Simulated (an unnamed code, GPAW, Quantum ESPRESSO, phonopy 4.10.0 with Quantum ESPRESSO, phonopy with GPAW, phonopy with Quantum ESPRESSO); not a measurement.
# KTaTe3 (Pm-3m): modes at Γ in several programs

Wanted: relaxed cell and Γ modes of KTaTe3 (Pm-3m), from more than one program.

Method: DFT LDA, scalar-relativistic, plane waves, JTH PAW pseudopotentials (first level), in Quantum ESPRESSO 7.5.

The structure was built from a prototype and need not be the compound's stable phase.

## 1. The starting structure

Symmetry: Pm-3m, No. 221, cubic system. The conventional cell has a = 5.529 Å, b = 5.529 Å, c = 5.529 Å, α = 90.00°, β = 90.00°, γ = 90.00°. K has 12 Te at 3.91 Å nearest. Nearest to Ta lie 6 Te at 2.76 Å. Nearest to Te lie 2 Ta at 2.76 Å and 4 K at 3.91 Å. Farther neighbours and most contacts between anions are not listed.

## 2. A first look

A cheap run with smearing and empty bands tells whether the crystal has a gap, which sets the smearing width and the k meshes later on.

This step: DFT PBEsol, scalar-relativistic, plane waves, PAW; PAW set soft_1 (unnamed code).

input.yaml reads:

```yaml
crystal:
  lattice:
    - [5.529, 0.0, 0.0]
    - [0.0, 5.529, 0.0]
    - [0.0, 0.0, 5.529]
  atoms:
    - { symbol: K, position: [0.0, 0.0, 0.0] }
    - { symbol: Ta, position: [0.5, 0.5, 0.5] }
    - { symbol: Te, position: [0.5, 0.5, 0.0] }
    - { symbol: Te, position: [0.5, 0.0, 0.5] }
    - { symbol: Te, position: [0.0, 0.5, 0.5] }
kpoints:
  mp_grid: { grid: [4, 4, 4] }
hamiltonian:
  xc: pbesol
  pseudopotentials: { kind: paw, paw: { folder: soft_1 }, xc_functional: pbe }
scf:
  occupations: { method: gaussian, width: 0.1 }
output:
  forces: true
  stress: true
  eigenvalues: true
```

On the command line:

```sh
$ dft run input.yaml --threads 4 --pin off --max-ram 9216MiB --backend cpu --events-out ev --progress --plain --runs-dir out
```

Numbers of over 12 decimals in the logs are rounded to 6 here.

The log of the run:

```text
Engine: dft, aarch64-unknown-linux-gnu
Pseudopotentials: kind: paw
Pseudopotential: K, paw, valence charge 9, recommended cutoff 420 eV (normal), soft_1/K.paw
Pseudopotential: Ta, paw, valence charge 13, recommended cutoff 420 eV (normal), soft_1/Ta.paw
Pseudopotential: Te, paw, valence charge 16, recommended cutoff 420 eV (normal), soft_1/Te.paw
Functional definition: PBEsol
  exchange = pbesol_x
  correlation = pbesol_c
Crystal: 5 atoms, lattice volume = 169.021 Å³
Basis set: ecut = 420 eV, 3287 PW (Γ), exchange–correlation on 80×80×80 points (8 copies of the dense FFT grid, shifted against one another)
Bands: 42, of which v1, the nominal top of the filled ones, is band 35 counted from 1 (34 counted from 0)
Symmetry: 48 space group operations
Space group: Pm-3m (ITA 221), of the structure as read, at distance tolerance 5.5e-5 Å
k-points: 10 of 64
Non-local potential: K, projectors of the file, l = 0: 3, l = 1: 2, l = 2: 2
[...]
--- Forces (eV/Å), atoms counted from 1 ---
  atom   1  K     -0.00000000     0.00000000    -0.00000000
  atom   2  Ta     0.00000000     0.00000000     0.00000000
  atom   3  Te     0.00000000     0.00000000     0.00000000
  atom   4  Te     0.00000000    -0.00000000     0.00000000
  atom   5  Te     0.00000000     0.00000000     0.00000000
  max |Σ_I F_I| component: 1.49e-28 eV/Å
--- Stress (GPa, compression-positive) ---
       -2.344558       0.000000       0.000000
        0.000000      -2.344558       0.000000
        0.000000      -0.000000      -2.344558
  P = ⅓ Tr σ = -2.3446 GPa (-23.446 kbar)
--- Band table (eV; the first three rows and the last of 10) ---
  k-point 0: bands = [... 31 lower, 6.6922, 6.8652, 6.8652, 6.8652, 7.4588, 7.4588, 7.4588, 8.6166, ... 3 higher]
  k-point 1: bands = [... 31 lower, 6.0435, 6.3851, 6.8841, 7.1495, 7.1495, 8.3966, 8.3966, 8.6486, ... 3 higher]
  k-point 2: bands = [... 31 lower, 5.3704, 6.1326, 6.9034, 7.1460, 7.1460, 8.6669, 8.9167, 9.1035, ... 3 higher]
  k-point 9: bands = [... 31 lower, 3.7885, 8.1588, 8.1588, 8.1588, 9.0096, 9.0096, 9.0096, 10.0450, ... 3 higher]
[key lines of the parts left out:]
SCF converged after 9 iterations
Free energy (F): -32029.783742 eV
Fermi energy:    7.776451 eV
```

Run time: 2.3 s. Hardware: 4 threads of Arm Neoverse V1, shared host; peak memory 0.5 GiB; 6.7 s of CPU time.

Numbers from this step:

- pressure: -2.345 GPa
- volume per atom: 33.80 Å³
- gap on the k-mesh: 0 eV

No gap opens on this mesh, so smearing is kept; the start stands at -2.3 GPa.

## 3. Relaxing the cell, Quantum ESPRESSO LDA

A level has its own equilibrium cell, which is sought here; levels that aren't relaxed below take the first one's cell. Plane waves with JTH PAW potentials: the basis doesn't move with the atoms and converges with the cutoff.

This step: DFT LDA, scalar-relativistic, plane waves, JTH PAW pseudopotentials (Quantum ESPRESSO 7.5).

relax.py reads:

```python
import os
import numpy as np
from ase.io import read, write
from ase.calculators.espresso import Espresso, EspressoProfile
from ase.constraints import FixSymmetry
from ase.optimize import BFGS
from ase.filters import FrechetCellFilter

def calculator(label):
    return Espresso(profile=EspressoProfile(command='mpirun -n 4 pw.x -nk 4', pseudo_dir=os.path.abspath('pseudo')), directory=label,
                    pseudopotentials={'K': 'K.upf', 'Ta': 'Ta.upf', 'Te': 'Te.upf'}, kpts=(6, 6, 6),
                    input_data=dict(ecutwfc=54.0, ecutrho=270.0, occupations='smearing', smearing='fd', degauss=0.00735, conv_thr=1e-10,
                                    mixing_beta=0.7, electron_maxstep=200, tprnfor=True, tstress=True, disk_io='none'))

atoms = read('POSCAR')
atoms.set_constraint(FixSymmetry(atoms, symprec=1e-3))
atoms.calc = calculator('relax')
opt = BFGS(FrechetCellFilter(atoms), trajectory='relax.traj')
if not opt.run(fmax=0.002, steps=80):
    raise RuntimeError('relaxation not converged')
print('cell', atoms.cell.cellpar().round(4), 'volume per atom', round(atoms.get_volume() / len(atoms), 4))
```

POSCAR reads:

```
K  Ta Te
 1.0000000000000000
     5.5289999999999999    0.0000000000000000    0.0000000000000000
     0.0000000000000000    5.5289999999999999    0.0000000000000000
     0.0000000000000000    0.0000000000000000    5.5289999999999999
 K   Ta  Te 
   1   1   3
Direct
  0.0000000000000000  0.0000000000000000  0.0000000000000000
  0.5000000000000000  0.5000000000000000  0.5000000000000000
  0.5000000000000000  0.5000000000000000  0.0000000000000000
  0.5000000000000000  0.0000000000000000  0.5000000000000000
  0.0000000000000000  0.5000000000000000  0.5000000000000000
```

On the command line:

```sh
$ python relax.py
```

The log of the run:

```text
[clock times left out]
Step          Energy          fmax
BFGS:    0   -25477.159686        0.697568
BFGS:    1   -25477.179634        0.639696
BFGS:    2   -25477.276874        0.068213
BFGS:    3   -25477.277924        0.005086
BFGS:    4   -25477.277924        0.000407
cell [ 5.4084  5.4084  5.4084 90.     90.     90.    ] volume per atom 31.6406
```

Relaxation path:

```tsv
step	energy less that of the first step (eV)	volume (Å³)
1	0.0000	169.02
2	-0.0199	168.01
3	-0.1172	157.27
4	-0.1182	158.27
5	-0.1182	158.20
```

```tsv
conventional cell, symmetrised	before	after	change
a (Å)	5.529	5.408	-2.2 %
b (Å)	5.529	5.408	-2.2 %
c (Å)	5.529	5.408	-2.2 %
volume (Å³/atom)	33.80	31.64	-6.4 %
```

The relaxed structure:

```cif
data_structure
_symmetry_space_group_name_H-M 'P 1'
_symmetry_Int_Tables_number 1
_cell_length_a 5.4084
_cell_length_b 5.4084
_cell_length_c 5.4084
_cell_angle_alpha 90.000
_cell_angle_beta 90.000
_cell_angle_gamma 90.000
_cell_volume 158.20
loop_
_atom_site_label
_atom_site_type_symbol
_atom_site_fract_x
_atom_site_fract_y
_atom_site_fract_z
_atom_site_occupancy
K1 K 0.00000 0.00000 0.00000 1
Ta2 Ta 0.50000 0.50000 0.50000 1
Te3 Te 0.50000 0.50000 0.00000 1
Te4 Te 0.50000 0.00000 0.50000 1
Te5 Te 0.00000 0.50000 0.50000 1
```

Numbers from this step:

- volume per atom: 31.64 Å³

The cutoff is raised for this step, since the stress converges more slowly than the forces and a low one would shrink the cell.

## 4. Displaced cells, Quantum ESPRESSO LDA (own cell)

At the zone centre all cells move alike, so single atoms of the unit cell are moved, by 0.02 Å along the few directions that symmetry leaves unlike.

forces.py reads:

```python
import os
import numpy as np
from ase.io import read, write
from ase.calculators.espresso import Espresso, EspressoProfile
from glob import glob

def calculator(label):
    return Espresso(profile=EspressoProfile(command='mpirun -n 4 pw.x -nk 4', pseudo_dir=os.path.abspath('pseudo')), directory=label,
                    pseudopotentials={'K': 'K.upf', 'Ta': 'Ta.upf', 'Te': 'Te.upf'}, kpts=(6, 6, 6),
                    input_data=dict(ecutwfc=40.0, ecutrho=200.0, occupations='smearing', smearing='fd', degauss=0.00735, conv_thr=1e-10,
                                    mixing_beta=0.7, electron_maxstep=200, tprnfor=True, tstress=False, disk_io='none'))

forces = []
for name in sorted(glob('POSCAR-*')):
    atoms = read(name, format='vasp')
    atoms.calc = calculator(name.replace('POSCAR', 'disp'))
    forces.append(atoms.get_forces())
    print(name, 'energy', round(atoms.get_potential_energy(), 6), 'eV  largest force', round(float(abs(forces[-1]).max()), 5), 'eV/A', flush=True)
np.save('forces.npy', np.array(forces))
```

POSCAR reads:

```
K  Ta Te
 1.0000000000000000
     5.4084318999999992    0.0000000000000000    0.0000000000000000
     0.0000000000000000    5.4084318999999992    0.0000000000000000
     0.0000000000000000    0.0000000000000000    5.4084318999999992
 K   Ta  Te 
   1   1   3
Direct
  0.0000000000000000  0.0000000000000000  0.0000000000000000
  0.5000000000000000  0.5000000000000000  0.5000000000000000
  0.5000000000000000  0.5000000000000000  0.0000000000000000
  0.5000000000000000  0.0000000000000000  0.5000000000000000
  0.0000000000000000  0.5000000000000000  0.5000000000000000
```

displace.py reads:

```python
import phonopy
from phonopy.interface.calculator import read_crystal_structure, write_supercells_with_displacements

cell, info = read_crystal_structure('POSCAR', interface_mode='vasp')
ph = phonopy.Phonopy(cell, supercell_matrix=[1, 1, 1], primitive_matrix='P')
ph.generate_displacements(distance=0.02)
write_supercells_with_displacements('vasp', ph.supercell, ph.supercells_with_displacements)
ph.save('phonopy_disp.yaml')
print(len(ph.supercells_with_displacements), 'displaced supercells of', len(ph.supercell), 'atoms')
```

On the command line:

```sh
$ python displace.py
$ python forces.py
```

The log of the run:

```text
POSCAR-001 energy -25477.256454 eV  largest force 0.00739 eV/A
POSCAR-002 energy -25477.255556 eV  largest force 0.15518 eV/A
POSCAR-003 energy -25477.255242 eV  largest force 0.17241 eV/A
```

The largest force components lie between 0.0074 and 0.17 eV/Å. The forces are taken at 40 Ry, well under the cutoff of the relaxation, so they carry a larger basis error.

## 5. From forces to phonons, Quantum ESPRESSO LDA (own cell)

Forces over shifts give the constants, symmetry fills in the rest, and the drift of the forces is removed so that the acoustic modes vanish at Γ.

phonons.py reads:

```python
import numpy as np
import phonopy

ph = phonopy.load('phonopy_disp.yaml', produce_fc=False, is_nac=False)
f = np.load('forces.npy')
ph.forces = f - f.mean(axis=1, keepdims=True)
ph.produce_force_constants()
ph.symmetrize_force_constants()
ph.run_qpoints([[0, 0, 0]])
print('THz', np.round(ph.qpoints.frequencies[0], 3))
ph.set_irreps([0, 0, 0], degeneracy_tolerance=0.05)
ph.show_irreps()
```

On the command line:

```sh
$ python phonons.py
```

The log of the run:

```text
THz [-0.434 -0.434 -0.434 -0.    -0.     0.     0.719  0.719  0.719  1.695
  1.695  1.695  5.62   5.62   5.62 ]

-------------------------------
  Irreducible representations
-------------------------------
q-point: [0. 0. 0.]
Point group: m-3m
Point group at q-point: m-3m

Original rotation matrices:

     1         2         3         4         5         6
 --------  --------  --------  --------  --------  --------
  1  0  0  -1  0  0   0 -1  0   0  1  0  -1  0  0   1  0  0
  0  1  0   0 -1  0   1  0  0  -1  0  0   0 -1  0   0  1  0
  0  0  1   0  0 -1   0  0  1   0  0 -1   0  0  1   0  0 -1

     7         8         9        10        11        12
 --------  --------  --------  --------  --------  --------
  0  1  0   0 -1  0   1  0  0  -1  0  0   0 -1  0   0  1  0
 -1  0  0   1  0  0   0 -1  0   0  1  0  -1  0  0   1  0  0
  0  0  1   0  0 -1   0  0 -1   0  0  1   0  0 -1   0  0  1

    13        14        15        16        17        18
 --------  --------  --------  --------  --------  --------
 -1  0  0   1  0  0   0  1  0   0 -1  0   0  0  1   0  0 -1
  0  1  0   0 -1  0   1  0  0  -1  0  0   1  0  0  -1  0  0
  0  0 -1   0  0  1   0  0 -1   0  0  1   0  1  0   0 -1  0

    19        20        21        22        23        24
 --------  --------  --------  --------  --------  --------
  0  0  1   0  0 -1   0  0  1   0  0 -1   0  0  1   0  0 -1
  0 -1  0   0  1  0  -1  0  0   1  0  0   0  1  0   0 -1  0
  1  0  0  -1  0  0   0 -1  0   0  1  0  -1  0  0   1  0  0

    25        26        27        28        29        30
 --------  --------  --------  --------  --------  --------
  0  0 -1   0  0  1   0  0 -1   0  0  1   0  0 -1   0  0  1
  1  0  0  -1  0  0   0 -1  0   0  1  0  -1  0  0   1  0  0
  0 -1  0   0  1  0  -1  0  0   1  0  0   0  1  0   0 -1  0

    31        32        33        34        35        36
 --------  --------  --------  --------  --------  --------
  0  0 -1   0  0  1   0  1  0   0 -1  0   1  0  0  -1  0  0
[...]
37        38        39        40        41        42
 --------  --------  --------  --------  --------  --------
[...]
43        44        45        46        47        48
 --------  --------  --------  --------  --------  --------
[...]
Transformation matrix:

 1.000  0.000  0.000
 0.000  1.000  0.000
 0.000  0.000  1.000

Rotation matrices after transformation matrix:

     E         i        C4        S4       C4^2       sgh
 --------  --------  --------  --------  --------  --------
[...]
C4        S4       C4^2       sgh       C2        sgd
 --------  --------  --------  --------  --------  --------
[...]
C4^2       sgh       C2        sgd       C3        S6
 --------  --------  --------  --------  --------  --------
[...]
C2        sgd       C3        S6        C4        S4
 --------  --------  --------  --------  --------  --------
[...]
C3        S6        C2        sgd       C3        S6
 --------  --------  --------  --------  --------  --------
[...]
C4        S4        C3        S6        C4        S4
 --------  --------  --------  --------  --------  --------
[...]
0  1  0   0 -1  0   0  0  1   0  0 -1   0  0  1   0  0 -1
  1  0  0  -1  0  0   1  0  0  -1  0  0   0 -1  0   0  1  0

    C3        S6        C2        sgd       C3        S6
 --------  --------  --------  --------  --------  --------
  0 -1  0   0  1  0  -1  0  0   1  0  0   0 -1  0   0  1  0
  0  0  1   0  0 -1   0  0  1   0  0 -1   0  0 -1   0  0  1
 -1  0  0   1  0  0   0  1  0   0 -1  0   1  0  0  -1  0  0

    C2        sgd       C3        S6        C4        S4
 --------  --------  --------  --------  --------  --------
 -1  0  0   1  0  0   0  1  0   0 -1  0   1  0  0  -1  0  0
  0  0 -1   0  0  1   0  0 -1   0  0  1   0  0 -1   0  0  1
  0 -1  0   0  1  0  -1  0  0   1  0  0   0  1  0   0 -1  0

Character table:

  1 (  -0.434): T1u
    ( 3,   0.0) ( 3, 180.0) ( 1,   0.0) ( 1, 180.0) ( 1, 180.0) ( 1,   0.0)
    ( 1,   0.0) ( 1, 180.0) ( 1, 180.0) ( 1,   0.0) ( 1, 180.0) ( 1,   0.0)
    ( 1, 180.0) ( 1,   0.0) ( 1, 180.0) ( 1,   0.0) ( 0,   0.0) ( 0,   0.0)
    ( 1, 180.0) ( 1,   0.0) ( 0,   0.0) ( 0,   0.0) ( 1,   0.0) ( 1, 180.0)
    ( 0,   0.0) ( 0,   0.0) ( 1, 180.0) ( 1,   0.0) ( 0,   0.0) ( 0,   0.0)
    ( 1,   0.0) ( 1, 180.0) ( 0,   0.0) ( 0,   0.0) ( 1,   0.0) ( 1, 180.0)
    ( 0,   0.0) ( 0,   0.0) ( 1, 180.0) ( 1,   0.0) ( 0,   0.0) ( 0,   0.0)
    ( 1, 180.0) ( 1,   0.0) ( 0,   0.0) ( 0,   0.0) ( 1,   0.0) ( 1, 180.0)

  4 (  -0.000): T1u
    ( 3,   0.0) ( 3, 180.0) ( 1,   0.0) ( 1, 180.0) ( 1, 180.0) ( 1,   0.0)
    ( 1,   0.0) ( 1, 180.0) ( 1, 180.0) ( 1,   0.0) ( 1, 180.0) ( 1,   0.0)
    ( 1, 180.0) ( 1,   0.0) ( 1, 180.0) ( 1,   0.0) ( 0,   0.0) ( 0,   0.0)
    ( 1, 180.0) ( 1,   0.0) ( 0,   0.0) ( 0,   0.0) ( 1,   0.0) ( 1, 180.0)
    ( 0,   0.0) ( 0,   0.0) ( 1, 180.0) ( 1,   0.0) ( 0,   0.0) ( 0,   0.0)
    ( 1,   0.0) ( 1, 180.0) ( 0,   0.0) ( 0,   0.0) ( 1,   0.0) ( 1, 180.0)
    ( 0,   0.0) ( 0,   0.0) ( 1, 180.0) ( 1,   0.0) ( 0,   0.0) ( 0,   0.0)
    ( 1, 180.0) ( 1,   0.0) ( 0,   0.0) ( 0,   0.0) ( 1,   0.0) ( 1, 180.0)

  7 (   0.719): T2u
[...]
10 (   1.695): T1u
[...]
13 (   5.620): T1u
    ( 3,   0.0) ( 3, 180.0) ( 1,   0.0) ( 1, 180.0) ( 1, 180.0) ( 1,   0.0)
    ( 1,   0.0) ( 1, 180.0) ( 1, 180.0) ( 1,   0.0) ( 1, 180.0) ( 1,   0.0)
    ( 1, 180.0) ( 1,   0.0) ( 1, 180.0) ( 1,   0.0) ( 0,   0.0) ( 0,   0.0)
    ( 1, 180.0) ( 1,   0.0) ( 0,   0.0) ( 0,   0.0) ( 1,   0.0) ( 1, 180.0)
    ( 0,   0.0) ( 0,   0.0) ( 1, 180.0) ( 1,   0.0) ( 0,   0.0) ( 0,   0.0)
    ( 1,   0.0) ( 1, 180.0) ( 0,   0.0) ( 0,   0.0) ( 1,   0.0) ( 1, 180.0)
    ( 0,   0.0) ( 0,   0.0) ( 1, 180.0) ( 1,   0.0) ( 0,   0.0) ( 0,   0.0)
    ( 1, 180.0) ( 1,   0.0) ( 0,   0.0) ( 0,   0.0) ( 1,   0.0) ( 1, 180.0)
```

Worked out from the results:

- highest optical zone-centre mode (no LO-TO term): 187.5 cm⁻¹
- lowest optical zone-centre mode: -14.47 cm⁻¹

No LO-TO term; unit eigenvectors of the mass-weighted matrix. The modes at Γ (shares of kinetic energy by element, %) (negative means imaginary):

```tsv
mode	frequency (cm⁻¹)	symmetry	K %	Ta %	Te %
1	-14.5	T1u	12	48	40
2	-14.5	T1u	12	48	40
3	-14.5	T1u	12	48	40
4	0.0	T1u	6	30	64
5	0.0	T1u	6	30	63
6	0.0	T1u	6	30	64
7	24.0	T2u	0	0	100
8	24.0	T2u	0	0	100
9	24.0	T2u	0	0	100
10	56.5	T1u	81	1	17
11	56.5	T1u	81	1	17
12	56.5	T1u	81	1	17
13	187.5	T1u	0	21	79
14	187.5	T1u	0	21	79
15	187.5	T1u	0	21	79
```

Displacements in mode 1 (-14.5 cm⁻¹), the largest set to 1:
```
K1   0.32 -1.00  0.17
Ta2 -0.29  0.92 -0.16
Te3  0.21 -0.67 -0.06
Te4  0.21  0.34  0.12
Te5 -0.11 -0.67  0.12
```

Displacements in mode 11 (56.5 cm⁻¹), the largest set to 1:
```
K1  -0.13 -0.07  1.00
Ta2 -0.01  0.00  0.06
Te3  0.02  0.01 -0.03
Te4  0.02  0.00 -0.18
Te5  0.00  0.01 -0.18
```

The lowest optical mode at Γ is imaginary, 14i cm⁻¹.

## 6. Relaxing the cell, GPAW LDA

A level has its own equilibrium cell, which is sought here; levels that aren't relaxed below take the first one's cell. Plane waves don't move with the atoms and converge with the cutoff; the PAW setups add fixed atomic parts.

This step: DFT LDA, scalar-relativistic, plane waves, GPAW PAW setups (GPAW 26.7.0).

relax.py reads:

```python
import os
import numpy as np
from ase.io import read, write
from gpaw import GPAW, PW, FermiDirac
from ase.constraints import FixSymmetry
from ase.optimize import BFGS
from ase.filters import FrechetCellFilter

def calculator(label):
    return GPAW(mode=PW(650), xc='LDA', kpts={'size': (8, 8, 8), 'gamma': True}, occupations=FermiDirac(0.1),
                convergence={'forces': 1e-4, 'density': 1e-7}, maxiter=200, txt=label + '.txt')

atoms = read('POSCAR')
atoms.set_constraint(FixSymmetry(atoms, symprec=1e-3))
atoms.calc = calculator('relax')
opt = BFGS(FrechetCellFilter(atoms), trajectory='relax.traj')
if not opt.run(fmax=0.002, steps=80):
    raise RuntimeError('relaxation not converged')
print('cell', atoms.cell.cellpar().round(4), 'volume per atom', round(atoms.get_volume() / len(atoms), 4))
```

POSCAR is that of step 4.

On the command line:

```sh
$ mpirun -n 4 gpaw python relax.py
```

The log of the run:

```text
[clock times left out]
Step          Energy          fmax
BFGS:    0      -25.586378        0.117110
BFGS:    1      -25.586930        0.105926
BFGS:    2      -25.589364        0.001444
cell [ 5.3895  5.3895  5.3895 90.     90.     90.    ] volume per atom 31.3097
cell [ 5.3895  5.3895  5.3895 90.     90.     90.    ] volume per atom 31.3097
cell [ 5.3895  5.3895  5.3895 90.     90.     90.    ] volume per atom 31.3097
cell [ 5.3895  5.3895  5.3895 90.     90.     90.    ] volume per atom 31.3097
```

The steps of the relaxation:

```tsv
step	energy less that of the first step (eV)	volume (Å³)
1	0.0000	158.20
2	-0.0006	158.04
3	-0.0030	156.55
```

```tsv
conventional cell, symmetrised	before	after	change
a (Å)	5.408	5.390	-0.3 %
b (Å)	5.408	5.390	-0.3 %
c (Å)	5.408	5.390	-0.3 %
volume (Å³/atom)	31.64	31.31	-1.0 %
```

The relaxed structure:

```
K Ta Te
1.0
     5.38952    0.00000    0.00000
     0.00000    5.38952    0.00000
     0.00000    0.00000    5.38952
K Ta Te
1 1 3
Direct
  0.00000 0.00000 0.00000
  0.50000 0.50000 0.50000
  0.50000 0.50000 0.00000
  0.50000 0.00000 0.50000
  0.00000 0.50000 0.50000
```

Numbers from this step:

- volume per atom: 31.31 Å³

Its volume is 1.0 % below that of the first level. The cutoff is raised for this step, since the stress converges more slowly than the forces and a low one would shrink the cell.

[end of part 1 of 2]

[Host names and launcher messages were left out of these logs when they were recorded.]

[Logs are printed without paths, hosts, clocks, repeated set-up lines and the standing remarks that a program may print on its own settings, such as how far it seeks lower states.]

[Hosts, paths, dates, database ids (printed as entryN), source tags and the programs' standing remarks are cut or masked in the printed files.]
